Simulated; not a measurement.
Entries from a set of simulations; values are calculated unless marked as measured.

**Relaxing (8,8) carbon nanotube bundle (192 atoms)**

The cell holds 192 atoms: 192 C. Cell: a = 14.150 Å, b = 14.150 Å, c = 14.760 Å, α = 90.0°, β = 90.0°, γ = 120.0°. It derives from C (graphene). graphene sheet (a = 2.46 A) rolled into an (8,8) tube of diameter 10.85 A, 6 periods, hexagonal bundle with 3.3 A between walls; every coordinate displaced by a Gaussian of 0.05 A; then relaxed. The structure's axis is c.

- method: Kohn-Sham DFT, PBE+D3(BJ), PAW (set soft_2), plane waves
- program: unnamed code
- settings of one run: cutoff 420 eV, 1×1×1 k-mesh, Fermi-Dirac occupations, smearing width 0.025 eV
- cost: 3 runs, 4.6 min in all on 4 threads of Arm Neoverse V2, shared host (the runs of this entry)
- notes: One k-point samples the zone, so gaps and level spacings can miss the band edges. The program’s warnings: xc potential rough in thin density. No gap is quoted: a carbon tube of such indices can be metallic, and the k-points needn’t hold the crossing of its bands. Only the Γ point is sampled, in a cell whose shortest periodic width is 12 Å.
- energy change in the relaxation: -190 meV/atom
- r.m.s. displacement: 0.095 Å
- largest displacement: 0.2 Å
- free energy per atom: -250.9820 eV/atom
- density: 1.496 g/cm³
- pressure: 0.6923 GPa
- r.m.s. force component: 0.00805 eV/Å
- wall time of the 3 DFT runs: 4.6 min

Relaxation lowers the energy by 190 meV/atom and moves atoms by 0.095 Å r.m.s.; the r.m.s. force component goes from 3.4 to 0.0080 eV/Å, the pressure goes from 6.3 to 0.69 GPa. By the final cutoffs no bond was broken or made. The r.m.s. move is of the size of the random displacements put into the start (0.087 Å r.m.s. in three dimensions). From the first step to the last the energy fell by 36.475 eV, and the largest move was 0.20 Å (C120).

[Hosts, paths, dates, database ids (printed as entryN), source tags and the programs' standing remarks are cut or masked in the printed files.]
